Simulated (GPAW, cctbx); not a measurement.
# Bonding in Ga2Pt as X-rays see it

Question: by how much does bonding change the X-ray structure factors of Ga2Pt, and what does a routine refinement make of it?

The structure was built from the fluorite structure type, with a starting volume within about 10 % of a database entry's, and then relaxed; it need not be the stable form. All numbers below are calculated.

### 1. Find the equilibrium geometry

The density hangs on the geometry, so cell and atoms are relaxed first, with the symmetry held. The cutoff is set higher than for the density because stress converges slowly with plane waves.

Settings: GPAW 26.7.0, PBE, 570 eV, 6×6×6 k-points, Fermi–Dirac width 0.1 eV, BFGS to 0.03 eV/Å.

```text
cell
1.0
     0.000000000    2.874120884    2.874120884
     2.874120884    0.000000000    2.874120884
     2.874120884    2.874120884    0.000000000
Pt Ga
1 2
Direct
0.000000000 0.000000000 0.000000000
0.250000000 0.250000000 0.250000000
0.750000000 0.750000000 0.750000000
```

```console
$ OMP_NUM_THREADS=1 gpaw python run.py > gpaw.log
```

```text
BFGS:    0      -13.612940        2.183395
BFGS:    1      -13.789221        1.589476
BFGS:    2      -14.014078        0.264821
BFGS:    3      -14.021879        0.045463
BFGS:    4      -14.022141        0.001590
cell  4.2514 4.2514 4.2514  60.00 60.00 60.00
volume 54.337 A^3, largest force 0.000 eV/A, largest stress 0.01 GPa
```

The cell moved far, while the k-mesh and basis were chosen for the start, so the final shape may be somewhat biased.

After 4 steps the volume has changed by +14.4 % and the energy by -0.409 eV; the largest stress left is 0.01 GPa. It took 93 s on 1 core of Intel(R) Xeon(R) Processor @ 2.80GHz (Skylake/Cascade Lake) (shared host), peak memory 0.22 GiB.

Relaxed structure: Fm-3m (no. 225), a = 6.0124 Å, b = 6.0124 Å, c = 6.0124 Å, α = 90.00°, β = 90.00°, γ = 90.00°.

| atom | mult. | x | y | z |
| --- | --- | --- | --- | --- |
| Pt1 | 4 | 0 | 0 | 0 |
| Ga1 | 8 | 1/4 | 3/4 | 3/4 |

### 2. The all-electron density

X-rays see the whole electron density, so the PAW density is rebuilt with its core regions. Subtracting spherical free atoms from the same code cancels the cores and leaves the deformation density Δρ, the part due to bonding.

Settings: PBE, 450 eV, 7×7×7 k-points, Fermi–Dirac width 0.1 eV; primitive cell of 3 atoms.

```console
$ OMP_NUM_THREADS=1 gpaw python run.py > gpaw.log
```

```text
|iter:   1|       0s |  -14.460116 | +0.17 |       |
|iter:   2|       2s |  -14.332251 | -2.14 | -1.05 |
|iter:   3|       4s |  -14.015356 | -1.82 | -1.10 |
...
|iter:   7|      11s |  -13.989985c| -5.39 | -3.25 |
|iter:   8|      13s |  -13.989985c| -6.89 | -4.04c|
|iter:   9|      14s |  -13.989985c| -7.47c| -4.42c|
```

```text
grid (42, 42, 42)  electrons 140.000  moved by bonding 0.687 e
deformation density beyond 0.5 A of the nuclei: max 0.062, min -0.238 e/A^3
atom        x       y       z   Voronoi charge  moment
Pt1    0.0000  0.0000  0.0000     -0.081       0.00
Ga2    0.2500  0.2500  0.2500      0.041       0.00
Ga3    0.7500  0.7500  0.7500      0.041       0.00
mean inner potential of superposed free atoms 22.075 V
total magnetic moment 0.000 muB
```

Deformation density in a plane through the shortest contact of the Pt atom at the origin, in 0.01 e/Å³ (clipped at ±99); x from -1.6 to 4.2 Å, y from 2.4 down to -2.4 Å:

```text
 -4   .   .   .  -5  -3  -2  -2  -2  -2  -2  -2  -2  -5  -3   .
 -3  -5  -1  -6  -3  -1  -1  -1  -2  -2  -2  -1  -1  -3  -5  -2
  0  -2  -2   1   3   2   1   0  -1  -2  -2  -1   1   1  -2  -4
  2   3   5   6   4   3   2   1   0  -2  -3  -2   1   2   1  -1
  2   5   3  -2  -6   1   1   3   2  -2  -5  -5  -3   0   1   0
  2   5  -2 -17   .   3  -2   4   4  -3  -3   .  -5  -4  -2  -1
  2   5  -6   .   .   . -14   3   5  -5   .   .   .  -5  -3  -2
  2   5  -1  -2   . -19  -5   4   4  -3  -4   .  -5  -3  -1  -1
  1   3   2   1  -5  -4   2   5   3   0  -3  -3   0   2   2   0
  0   1   2   3   4   6   6   4   2   2   3   5   6   5   3   2
 -1  -1   0   2   3   2  -1  -2  -1   3   5   4  -1  -4   1   1
 -2  -1  -1  -1  -2  -5  -3  -4  -4   3   5  -2 -17 -13   2  -1
 -2  -2  -2  -2  -5  -4   .   .  -6   3   5  -7   .   .   . -12
```

Atoms in or within 0.15 Å of the plane: Pt (0.0, 0.0), Ga (2.6, 0.0) Å. Dots mark points within about 0.45 Å of a nucleus; large values next to them are atomic features.

Pt gains most (-0.08 e) and Ga loses most (+0.04 e), as electronegativity suggests. Along the shortest contact from the Pt atom at the map's origin, Pt–Ga at 2.60 Å, Δρ is +0.06 e/Å³ at the midpoint: little piles up between the atoms, as is usual in a metallic crystal, which this run finds. At the midpoints of other shortest contacts it is +0.02 (Ga–Ga, 3.01 Å) e/Å³. Point values carry grid noise of about 0.01 e/Å³. The run needed 9 iterations, 25 s.

### 3. From the density to structure factors

The Fourier components of Δρ, added to those of the free atoms, give the static X-ray structure factors; the Mott–Bethe relation turns them into the Fourier components V of the potential that fast electrons feel.

```text
static structure factors of the conventional cell: F in electrons, V (Mott-Bethe) in volts
   h  k  l      d  |F| table  |F| free   |F| DFT   change   |V| free  |V| DFT  change %
   1  1  1  3.4713   283.264   283.032   283.158    0.127     7.361    7.329     -0.4
   0  2  0  3.0062    66.846    66.553    66.470   -0.084     0.487    0.471     -3.3
   0  2  2  2.1257   443.487   442.721   441.424   -1.297    11.176   11.300      1.1
   1  3  1  1.8128   241.511   241.249   240.481   -0.768     4.903    4.957      1.1
   2  2  2  1.7356    62.721    63.305    63.055   -0.250     0.044    0.060     35.9
   0  4  0  1.5031   388.524   387.433   387.465    0.033     8.222    8.221     -0.0
   1  3  3  1.3793   217.200   216.977   217.087    0.111     3.813    3.808     -0.1
   0  4  2  1.3444    61.603    62.068    61.847   -0.221     0.074    0.082     11.4
   2  4  2  1.2273   350.132   349.512   349.896    0.384     6.686    6.674     -0.2
   3  3  3  1.1571   199.922   199.897   199.923    0.026     3.165    3.165     -0.0
   1  5  1  1.1571   199.922   199.897   200.103    0.206     3.165    3.159     -0.2
   0  4  4  1.0629   320.979   320.668   321.031    0.363     5.702    5.693     -0.2
   1  5  3  1.0163   186.731   186.790   186.928    0.137     2.727    2.724     -0.1
   2  4  4  1.0021    61.781    62.150    61.953   -0.196     0.039    0.043     10.6
```

The largest X-ray change is -1.30 e on 022, 0.3 % of |F|. For electrons V goes as (Z − F)/g², so a change of F counts against Z − F, which is small at low angle and wherever the atoms' terms cancel: |V| of 020 moves by -3.3 % (0.49 to 0.47 V) against -0.1 % in |F|. The tabulated Hartree–Fock atoms differ from the free DFT atoms by up to 1.09 e, so the choice of reference atom matters too.

### 4. Refining ordinary atoms against data with bonding

Routine crystallography fits spherical atoms. To see the bias, intensities are simulated from tabulated atoms plus the DFT change ΔF, so that bonding alone can misfit (2444 reflections of the full sphere, merged to the counts below, to 0.45 Å, 1.5 % proportional noise plus counting noise, assumed isotropic U as listed, Δρ smeared by the mean U) and refined with cctbx over different ranges.

| range | data | R1 | GooF | U Pt1 (true 0.006) | U Ga1 (true 0.0085) | largest shift (Å) | Δρ max, min (e/Å³) |
| --- | --- | --- | --- | --- | --- | --- | --- |
| all data | 90 | 0.0020 | 0.90 | 0.0060 | 0.0085 | 0.0000 | 0.30, -0.22 |
| low resolution, d > 0.84 | 21 | 0.0020 | 0.83 | 0.0059 | 0.0083 | 0.0000 | 0.12, -0.07 |
| high order, d < 0.75 | 64 | 0.0020 | 0.92 | 0.0060 | 0.0085 | 0.0000 | 0.21, -0.13 |
| occupancies free, d > 0.7 | 31 | 0.0018 | 0.84 | 0.0059 | 0.0085 | 0.0000 | 0.13, -0.13 |

With all data GooF is 0.90, so at this noise the bonding hardly shows; the top residual peak lies 0.98 Å from Pt and 1.62 Å from Ga. No U is off by more than 3 s.u. at low resolution. Symmetry fixes every coordinate, so the shifts are zero by construction. With Pt1 held at 1 and the scale free, the other occupancies refine to Ga1 1.000(0.001), within three s.u. of full.

### 5. Answer

Bonding moves 0.69 e in the primitive cell of Ga2Pt and changes the structure factors of the conventional cell in the table above by at most 1.30 e (022, 0.3 %), and among reflections above 2 % of the strongest by up to 0.4 % (222). The shortest bond, Pt–Ga, has Δρ = +0.06 e/Å³ at its midpoint, with no localised bond charge. With all data GooF is 0.90, so at this noise the bonding hardly shows. Limits: static density, frozen cores, no spin–orbit coupling.

[Outputs are excerpts: Python notices, other lines and further rows are left out; steps that failed or that the build refused (PBEsol, TPSS) are not shown.]

[Logs are printed without paths, hosts, clocks, repeated set-up lines and the standing remarks that a program may print on its own settings, such as how far it seeks lower states.]
